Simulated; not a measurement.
## Bands, cutoff and cost in G0W0 for WS2 (2H monolayer)

How do accuracy and time trade against each other in G0W0 on WS2 (2H monolayer)?

Program: an electronic-structure code. Level of theory: G0W0 on PBE, plane waves, PAW. Results are calculated unless marked as measured.

**1. Set-up**

The cell holds 3 atoms: 1 W and 2 S. Cell: a = 3.160 Å, b = 3.160 Å, c = 29.500 Å, α = 90.0°, β = 90.0°, γ = 120.0°. Vacuum lies along c.

The structure was relaxed with PBE-D3(BJ). The runs that relaxed it are not among those shown. Spin-orbit coupling is left out unless a step names it. The default PAW set here is soft_1. Its files were made with PBE. The Coulomb interaction is cut off across the vacuum.

**2. 204 empty bands, screening to 50 eV**

Now the one-shot GW correction: screening in the RPA, then the self-energy of the levels asked for.

File input.yaml:

```yaml
crystal:
  lattice:
    - [3.1595844347, 0.0, 0.0]
    - [-1.5797922173, 2.7362803858, 0.0]
    - [0.0, 0.0, 29.5]
  atoms:
    - { symbol: W, position: [0.3333333333, 0.6666666667, 0.5] }
    - { symbol: S, position: [0.6666666667, 0.3333333333, 0.5534269388] }
    - { symbol: S, position: [0.6666666667, 0.3333333333, 0.4465730612] }
  periodic: [true, true, false]
kpoints:
  mp_grid: { grid: [9, 9, 1] }
hamiltonian:
  xc: pbe
  pseudopotentials: { kind: paw, paw: { folder: "./paw" } }
scf:
  occupations: { method: fixed }
gw:
  n_empty_bands: 204
  ecut_chi: 50
  qp_bands: [v2, c2]
  qp_kpoints: band_edges
  screening: { model: contour_deformation }
```

Command:

```sh
$ dft run input.yaml --threads 3 --pin off --max-ram 92160MiB --backend cuda --events-out ev --progress --plain --runs-dir out --devices 1 --max-vram 13GiB
```

Numbers of over 12 decimals in the logs are rounded to 6 here.

What it wrote:

```text
GPUs: using 1 of 1 available (devices: 1).
Engine: dft, x86_64-unknown-linux-gnu
Pseudopotentials: kind: paw
Pseudopotential: W, paw, valence charge 14, recommended cutoff 420 eV (normal), <dir>
Pseudopotential: S, paw, valence charge 6, recommended cutoff 420 eV (normal), <dir>
Functional definition: PBE
  parameter kappa = 0.804
  parameter beta = 0.066725
  exchange = pbe_x(kappa = kappa, mu = beta*pi^2/3)
  correlation = pbe_c(beta = beta)
device memory: the entry about to start is reckoned to put 1.1 GiB on a device that reports 52.7 GiB free (of which the cap on the GPU budget leaves the run 13.0 GiB)
GPU FFT provider: cuFFT
GPU libraries: cuBLAS 13.8.2, cuFFT 12.4.0, cuSOLVER 12.3.4
Crystal: 3 atoms, lattice volume = 255.043 Å³
Basis set: ecut = 420 eV, 4935 PW (Γ)
Bands: 17, of which v1, the nominal top of the filled ones, is band 13 counted from 1 (12 counted from 0)
Symmetry: 12 space group operations
Space group: P-6m2 (ITA 187), of the structure as read, at distance tolerance 6.3e-5 Å
k-points: 12 of 81 (time reversal used)
Non-local potential: W, projectors of the file, l = 0: 3, l = 1: 2, l = 2: 2, l = 3: 1
Non-local potential: S, projectors of the file, l = 0: 2, l = 1: 2, l = 2: 1
PAW form: soft (Blöchl's): semilocal exchange-correlation on the pseudo side does not see the compensation charge
PAW one-centre angular grid: W, 590 points (default); XC on 64 Gauss nodes
PAW one-centre angular grid: S, 110 points (default); XC on 64 Gauss nodes
Initial density: superposition of atomic densities (neutral atoms: chi_scale 0, normalization atom)
Initial wavefunctions: pseudopotential atomic-orbital guess
GPU buffer pool allocated for 115200 grid points (all kernels)
GPU transforms: local potential and band sums: pruned to the plane-wave sphere, on 24×24×200
Functional: x = pbe(κ = 0.804, μ = 0.219515), c = pbe(β = 0.066725)
SCF iter   1: F=—  HF=-12192.943237 eV  |F-HF|=—  |Δ(HF+E_count)|=         —  Δρ=2.15e-2  dr2=1.35e0  ethr=3.10e-3  ⟨swp⟩=8.0  Hψ=1501  notcnv=0  defer=18
preconditioner: auto → none  [insulator: Δε(μ)=1.923 eV  Ē_g=9.089 eV  n_scr=16 (ndim 8)  ℏωp=9.9 eV  f_vac=0.756  ε∞_Penn≈2.2]
SCF iter   2: F=—  HF=-12192.564569 eV  |F-HF|=—  |Δ(HF+E_count)|=   3.79e-1  Δρ=9.22e-3  dr2=2.32e-1  ethr=3.10e-3  ⟨swp⟩=4.4  Hψ=629  notcnv=0  defer=22
SCF iter   3: F=—  HF=-12192.593362 eV  |F-HF|=—  |Δ(HF+E_count)|=   2.88e-2  Δρ=7.59e-3  dr2=4.26e-1  ethr=8.94e-4  ⟨swp⟩=4.7  Hψ=487  notcnv=0  defer=23
SCF iter   4: F=—  HF=-12192.527072 eV  |F-HF|=—  |Δ(HF+E_count)|=   6.63e-2  Δρ=3.42e-3  dr2=1.87e-2  ethr=8.94e-4  ⟨swp⟩=4.1  Hψ=448  notcnv=0  defer=23
SCF iter   5: F=—  HF=-12192.526401 eV  |F-HF|=—  |Δ(HF+E_count)|=   6.71e-4  Δρ=6.60e-4  dr2=3.10e-3  ethr=7.18e-5  ⟨swp⟩=3.7  Hψ=441  notcnv=0  defer=24
SCF iter   6: F=—  HF=-12192.525895 eV  |F-HF|=—  |Δ(HF+E_count)|=   5.05e-4  Δρ=2.34e-4  dr2=1.17e-4  ethr=1.19e-5  ⟨swp⟩=4.2  Hψ=443  notcnv=0  defer=24
SCF iter   7: F=—  HF=-12192.525908 eV  |F-HF|=—  |Δ(HF+E_count)|=   1.22e-5  Δρ=6.54e-5  dr2=2.82e-5  ethr=4.49e-7  ⟨swp⟩=3.8  Hψ=481  notcnv=0  defer=23
SCF iter   8: F=—  HF=-12192.525901 eV  |F-HF|=—  |Δ(HF+E_count)|=   6.71e-6  Δρ=2.87e-5  dr2=5.63e-6  ethr=1.08e-7  ⟨swp⟩=3.2  Hψ=392  notcnv=0  defer=22
SCF iter   9: F=—  HF=-12192.525900 eV  |F-HF|=—  |Δ(HF+E_count)|=   1.05e-6  Δρ=8.80e-6  dr2=5.65e-7  ethr=2.16e-8  ⟨swp⟩=3.8  Hψ=433  notcnv=0  defer=22
SCF iter  10: F=-12192.525900 eV  HF=-12192.525900 eV  |F-HF|=1.59e-8  |Δ(HF+E_count)|=   6.75e-8  Δρ=1.82e-6  dr2=1.77e-8  ethr=3.85e-10  ⟨swp⟩=13.7  Hψ=1476  notcnv=0
SCF 1 converged in 10 iterations: F = -12192.525900 eV  dr2 = 1.77e-8
  greatest PAW one-centre occupation: 0.999 electrons in one spin orbital (limit 2), on the W atom at site 0 (counted from 0), in its partial waves of l = 0
device memory: the entry about to start is reckoned to put 1.2 GiB (of the 1.3 GiB reckoned in all, the device holds 0.1 GiB already) on a device that reports 56.9 GiB free (of which the cap on the GPU budget leaves the run 12.9 GiB)
NSCF: frozen V_eff on 12 k-points, pencils in batches of 32, up to order 68
the band table was solved once the SCF had ended and its energy, with any forces and stress, was formed, with the checks that follow a solve (1977 applications of the Hamiltonian). They found nothing against the state; the energy, forces and stress were not computed again (output.eigenvalues in the input reference)
device memory: the entry about to start is reckoned to put 4.9 GiB on a device that reports 64.3 GiB free (of which the cap on the GPU budget leaves the run 13.0 GiB)
NSCF: frozen V_eff on 12 k-points
G₀W₀ screening: q 1/12
[... further progress lines ...]
device memory: the entry about to start is reckoned to put 0.6 GiB on a device that reports 57.2 GiB free (of which the cap on the GPU budget leaves the run 13.0 GiB)
NSCF: frozen V_eff on 1 k-points
SCF converged after 10 iterations
Free energy (F): -12192.525900 eV
Harris-Foulkes:  -12192.525900 eV  (|F-HF|=1.59e-8)
Internal energy: -12192.525900 eV  (E = F + TS)
E sigma→0 (E₀):  -12192.525900 eV
Fermi energy:    -5.685076 eV
--- Per-component energies (eV) ---
  E_band       = -622.086923
  E_kinetic    = 634.168138
  E_local      = -43534.989846  (includes V_loc(G=0)·N_el)
  E_nonlocal   = 43.788735
  E_hartree    = 21406.751984
  E_xc         = -445.880677
  E_vxc        = -397.322318  (∫ρ·V_xc dr)
  E_paw        = -9794.687502  (= ΣΔE_a)
  E_vpaw       = -181.246473  (= ΣTr[D̂ρ^β])
  E_aug_tail   = 0.000155  (compensation charges beyond the density's cutoff)
  E_ewald      = 19498.323112
  E_smearing   = -0.000000  (= −TS)
  E_closure    = -0.000000  (closes the sum)
  Σ components = -12192.525900   (vs F -12192.525900, Δ=0.00e0)
--- Band table (eV; the first three rows and the last of 12) ---
  k-point 0: bands = [... 9 lower, -7.8797, -7.2530, -7.2530, -5.8175, -2.7457, -2.7457, -2.6141, -2.6141]
  k-point 1: bands = [... 9 lower, -8.2984, -7.5648, -7.0597, -5.9175, -3.0745, -2.8798, -2.7877, -2.3818]
  k-point 2: bands = [... 9 lower, -8.1892, -7.7853, -7.2770, -6.4189, -3.4314, -3.0664, -2.6304, -1.6878]
  k-point 11: bands = [... 9 lower, -9.5817, -8.9740, -8.1156, -5.6851, -3.7650, -2.3912, -1.6123, -0.0442]
--- G₀W₀: contour deformation, 6 samples at zero and on the imaginary axis and 3 off it, 81 q-points, 204 empty bands' worth ---
  eigenvalues of the whole cell's RPA ε∞ on this k-mesh (on a slab, of 1 + 4πα/V) = 1.1677, 3.6356, 3.6356; static W/v taken at q = 0 is 0.489864
  gw.qp_kpoints: band_edges: 10 of 12 stored k-points solved, in 1 pass; an edge of the gap read off the rows below is read off those points alone
    valence top: of the k-points left out ik 8 came nearest to being solved in a further pass, in band 13 (counted from 1, as in the quasiparticle table): it holds the edge there only if its correction is more favourable than any solved in that band by at least 0.578 eV; those differ by 0.187 eV
    conduction bottom: of the k-points left out ik 7 came nearest to being solved in a further pass, in band 14 (counted from 1, as in the quasiparticle table): it holds the edge there only if its correction is more favourable than any solved in that band by at least 0.516 eV; those differ by 0.172 eV
    ik  band        ε_KS         Σx   Σc(E_QP)       V_xc       Z   E_QP_lin       E_QP  E_QP is
     0    12     -7.2530   -20.2139     1.8685   -18.3079  0.7411    -7.2906    -7.2905  root
     0    13     -5.8175   -18.1772     1.0319   -17.0573  0.7447    -5.9056    -5.9054  root
     0    14     -2.7457   -13.6910    -3.7148   -18.3336  0.7446    -1.7935    -1.8178  root
     0    15     -2.7457   -13.6910    -3.7148   -18.3336  0.7446    -1.7935    -1.8178  root
     1    12     -7.0597   -18.7598     2.2532   -16.2954  0.7415    -7.2719    -7.2708  root
     1    13     -5.9175   -18.5673     1.1052   -17.3939  0.7433    -5.9858    -5.9856  root
     1    14     -3.0745   -13.1493    -3.4335   -17.3975  0.7420    -2.2409    -2.2599  root
     1    15     -2.8798   -13.6185    -3.7678   -18.2932  0.7498    -1.9506    -1.9729  root
     2    12     -7.2770   -18.2575     2.5543   -15.4069  0.7349    -7.5756    -7.5733  root
     2    13     -6.4189   -18.9759     1.3440   -17.5711  0.7380    -6.4798    -6.4797  root
     2    14     -3.4314   -12.7976    -3.3967   -16.9500  0.7487    -2.6608    -2.6757  root
     2    15     -3.0664   -14.4398    -3.5324   -18.8436  0.7376    -2.1729    -2.1950  root
     3    12     -7.2350   -19.5400     2.2962   -17.1094  0.7367    -7.3699    -7.3694  root
     3    13     -6.9262   -18.5846     1.5754   -16.8947  0.7338    -7.0410    -7.0407  root
     3    14     -3.1030   -13.5774    -3.6983   -18.0720  0.7417    -2.2883    -2.3067  root
     3    15     -3.0668   -15.3964    -3.7925   -20.0807  0.7365    -2.1514    -2.1750  root
     4    12     -6.9352   -19.0726     2.2761   -16.6438  0.7412    -7.0885    -7.0879  root
     4    13     -6.7210   -18.1322     1.6497   -16.3006  0.7420    -6.9038    -6.9030  root
     4    14     -2.7941   -16.5224    -4.1467   -21.5907  0.7300    -1.8443    -1.8725  root
     4    15     -2.4841   -14.7940    -4.1711   -19.8040  0.7266    -1.6180    -1.6453  root
     5    12     -6.9415   -18.5897     2.3953   -15.9514  0.7414    -7.1858    -7.1844  root
     5    13     -6.2144   -19.0486     1.2610   -17.7374  0.7398    -6.2646    -6.2646  root
     5    14     -3.4631   -12.8877    -3.3141   -16.9711  0.7483    -2.6784    -2.6937  root
     5    15     -3.0071   -14.0047    -3.5651   -18.4246  0.7385    -2.1308    -2.1523  root
[...]
10    12     -7.8655   -19.4079     2.8667   -16.2791  0.7187    -8.1299    -8.1276  root
    10    13     -6.0678   -18.7878     0.9980   -17.7605  0.7448    -6.0971    -6.0971  root
    10    14     -3.2672   -15.7409    -3.4831   -20.0721  0.7413    -2.3998    -2.4191  root
    10    15     -2.1890   -12.4885    -4.1018   -17.4593  0.7422    -1.2959    -1.3200  root
    11    12     -8.1156   -19.8639     2.9766   -16.6437  0.7093    -8.3612    -8.3591  root
    11    13     -5.6851   -18.8195     0.6746   -18.1494  0.7480    -5.6805    -5.6805  root
    11    14     -3.7650   -15.8389    -3.2212   -19.9093  0.7493    -2.8994    -2.9158  root
    11    15     -2.3912   -12.1302    -4.0249   -17.0042  0.7459    -1.5207    -1.5422  root
```

It took 27 s on 1 × NVIDIA H100 80GB HBM3 (shared by 6 runs) with 3 threads of AMD EPYC 7R13 (Zen 3), shared host; peak memory 1.4 GiB.

In the SCF lines HF is the Harris–Foulkes energy and dr2 the Hartree energy of the density residual, in eV; the loop may stop once dr2 is under the threshold and the program's other checks hold. Hψ counts applications of the Hamiltonian.

Numbers from this step:

```
bands summed                                 : 217
plane waves in the screening matrix          : 197
q-points in the mesh                         : 81
G0W0 gap on the mesh                         : 2.765 eV
k of the valence top                         : 0.3333, 0.3333, 0
k of the conduction bottom                   : 0.3333, 0.3333, 0
starting gap on the mesh                     : 1.920 eV
Z at the valence top                         : 0.7480
Z at the conduction bottom                   : 0.7493
least direct G0W0 gap on the computed points : 2.765 eV
```

The gap on the mesh goes from 1.92 eV to 2.76 eV, a correction of +0.84 eV. Between the two edge states, bare exchange in place of the xc potential would open the gap by 4.74 eV, and correlation takes back 3.90 eV.

**3. 494 empty bands, screening to 90 eV**

Another rung: the empty bands reach about as high as the screening cutoff, so the two stay in balance.

input.yaml, as its differences from that of step 2:

```diff
@@ -17,5 +17,6 @@
   occupations: { method: fixed }
+  convergence: { dr2_threshold: 1.0e-10 }
 gw:
-  n_empty_bands: 204
-  ecut_chi: 50
+  n_empty_bands: 494
+  ecut_chi: 90.0
   qp_bands: [v2, c2]
```

What it wrote:

```text
GPUs: using 1 of 1 available (devices: 1).
[...]
GPU FFT provider: cuFFT
GPU libraries: cuBLAS 13.8.2, cuFFT 12.4.0, cuSOLVER 12.3.4
Crystal: 3 atoms, lattice volume = 255.043 Å³
Basis set: ecut = 420 eV, 4935 PW (Γ)
Bands: 17, of which v1, the nominal top of the filled ones, is band 13 counted from 1 (12 counted from 0)
[... 1 set-up line as in the run before ...]
[...]
k-points: 12 of 81 (time reversal used)
[...]
GPU buffer pool allocated for 115200 grid points (all kernels)
[...]
SCF iter   1: F=—  HF=-12192.943237 eV  |F-HF|=—  |Δ(HF+E_count)|=         —  Δρ=2.15e-2  dr2=1.35e0  ethr=3.10e-3  ⟨swp⟩=8.0  Hψ=1501  notcnv=0  defer=18
[...]
SCF iter  12: F=-12192.525900 eV  HF=-12192.525900 eV  |F-HF|=1.64e-11  |Δ(HF+E_count)|=  2.36e-11  Δρ=9.15e-8  dr2=1.40e-11  ethr=1.00e-12  ⟨swp⟩=13.2  Hψ=1490  notcnv=0
SCF 1 converged in 12 iterations: F = -12192.525900 eV  dr2 = 1.40e-11
[...]
NSCF: frozen V_eff on 12 k-points, pencils in batches of 32, up to order 68
[...]
NSCF: frozen V_eff on 12 k-points
G₀W₀ screening: q 1/12
[... further progress lines ...]
[...]
SCF converged after 12 iterations
Free energy (F): -12192.525900 eV
[...]
Internal energy: -12192.525900 eV  (E = F + TS)
E sigma→0 (E₀):  -12192.525900 eV
Fermi energy:    -5.685094 eV
[...]
--- Band table (eV; the first three rows and the last of 12) ---
  k-point 0: bands = [... 9 lower, -7.8796, -7.2530, -7.2530, -5.8175, -2.7457, -2.7457, -2.6141, -2.6141]
  k-point 1: bands = [... 9 lower, -8.2985, -7.5648, -7.0596, -5.9175, -3.0744, -2.8798, -2.7877, -2.3818]
  k-point 2: bands = [... 9 lower, -8.1891, -7.7853, -7.2769, -6.4189, -3.4314, -3.0664, -2.6304, -1.6878]
  k-point 11: bands = [... 9 lower, -9.5817, -8.9740, -8.1155, -5.6851, -3.7651, -2.3912, -1.6123, -0.0442]
[...]
0    12     -7.2530   -20.2139     1.5556   -18.3079  0.7355    -7.6063    -7.6034  root
     0    13     -5.8175   -18.1772     0.7686   -17.0573  0.7392    -6.1712    -6.1688  root
     0    14     -2.7457   -13.6910    -4.0042   -18.3336  0.7389    -2.0968    -2.1073  root
     0    15     -2.7457   -13.6910    -4.0042   -18.3336  0.7389    -2.0968    -2.1073  root
     1    12     -7.0596   -18.7598     1.9615   -16.2954  0.7361    -7.5687    -7.5624  root
     1    13     -5.9175   -18.5674     0.8347   -17.3939  0.7377    -6.2586    -6.2563  root
     1    14     -3.0744   -13.1494    -3.7114   -17.3975  0.7359    -2.5302    -2.5377  root
     1    15     -2.8798   -13.6186    -4.0405   -18.2932  0.7445    -2.2356    -2.2457  root
[...]
11    12     -8.1155   -19.8639     2.7009   -16.6438  0.7053    -8.6450    -8.6348  root
    11    13     -5.6851   -18.8196     0.3926   -18.1495  0.7429    -5.9639    -5.9626  root
    11    14     -3.7651   -15.8389    -3.5197   -19.9093  0.7429    -3.2081    -3.2144  root
    11    15     -2.3912   -12.1302    -4.2535   -17.0042  0.7414    -1.7602    -1.7709  root
```

It took 61 s on 1 × NVIDIA H100 80GB HBM3 (shared by 6 runs) with 3 threads; peak memory 2.3 GiB; 70 s of CPU time.

This step gave:

- bands summed: 507
- plane waves in the screening matrix: 543
- q-points in the mesh: 81
- G0W0 gap on the mesh: 2.748 eV
- k of the valence top: 0.3333, 0.3333, 0
- k of the conduction bottom: 0.3333, 0.3333, 0
- starting gap on the mesh: 1.920 eV
- Z at the valence top: 0.7429
- Z at the conduction bottom: 0.7429
- least direct G0W0 gap on the computed points: 2.748 eV

Against the run with 9×9×1 mesh, 204 empty bands, screening to 50 eV, the gap moves by −0.017 eV.

**4. Convergence and cost**

Times are wall times on 1 × NVIDIA H100 80GB HBM3 (shared by 6 runs) with 3 threads of AMD EPYC 7R13 (Zen 3), shared host, good to a factor of about two.

```
 mesh        files            frequency  bands summed  cutoff (eV)  start (eV)  G0W0 (eV)  time  host memory (GiB)
9×9×1  default PAW  contour deformation           217           50       1.920      2.765  27 s                1.4
9×9×1  default PAW  contour deformation           507           90       1.920      2.748  61 s                2.3
```

How the two edges are built up, in eV (the quasiparticle level is the starting level plus Σx plus Σc less Vxc):

| run | edge | start | Σx | Σc | Vxc | Z | QP |
| --- | --- | --- | --- | --- | --- | --- | --- |
| 217 bands | valence top | -5.69 | -18.82 | 0.67 | -18.15 | 0.75 | -5.68 |
| 217 bands | conduction bottom | -3.77 | -15.84 | -3.22 | -19.91 | 0.75 | -2.92 |
| 507 bands | valence top | -5.69 | -18.82 | 0.39 | -18.15 | 0.74 | -5.96 |
| 507 bands | conduction bottom | -3.77 | -15.84 | -3.52 | -19.91 | 0.74 | -3.21 |

**5. What came out**

- 217 bands, 50 eV: 2.765 eV
- 507 bands, 90 eV: 2.748 eV
- estimated limit in bands and cutoff: 2.74 eV
- mesh and start: 9×9×1, PBE

In words: A line in one over the bands through the two rungs gives 2.74 eV, −0.01 eV from the top rung; with two points alone it is an unchecked estimate. The rungs stand 0.03 eV (217 bands) and 0.01 eV (507 bands) from it. From 217 to 507 bands the gap moves by −0.02 eV while the time grows 2.2-fold. Σc changes by −0.28 eV at the valence top and −0.30 eV at the conduction bottom, so the levels themselves move more than the gap between them. The mesh in the plane is coarse for a sheet; gap and any exciton binding can still move on denser ones. The many-body steps are scalar-relativistic: spin-orbit coupling is not in them.

[Paths, hosts, dates, memory and timing lines, banners, echoed tables and standing remarks are left out of the program output.]

[Logs are printed without paths, hosts, clocks, repeated set-up lines and the standing remarks that a program may print on its own settings, such as how far it seeks lower states.]

[Runs of the session that timed out or met a known fault of the program may be left out.]

[Cells called generated may have been cut or substituted from an entry of the Crystallography Open Database or the Materials Project.]

[Hosts, paths, dates, database ids (printed as entryN), source tags and the programs' standing remarks are cut or masked in the printed files.]
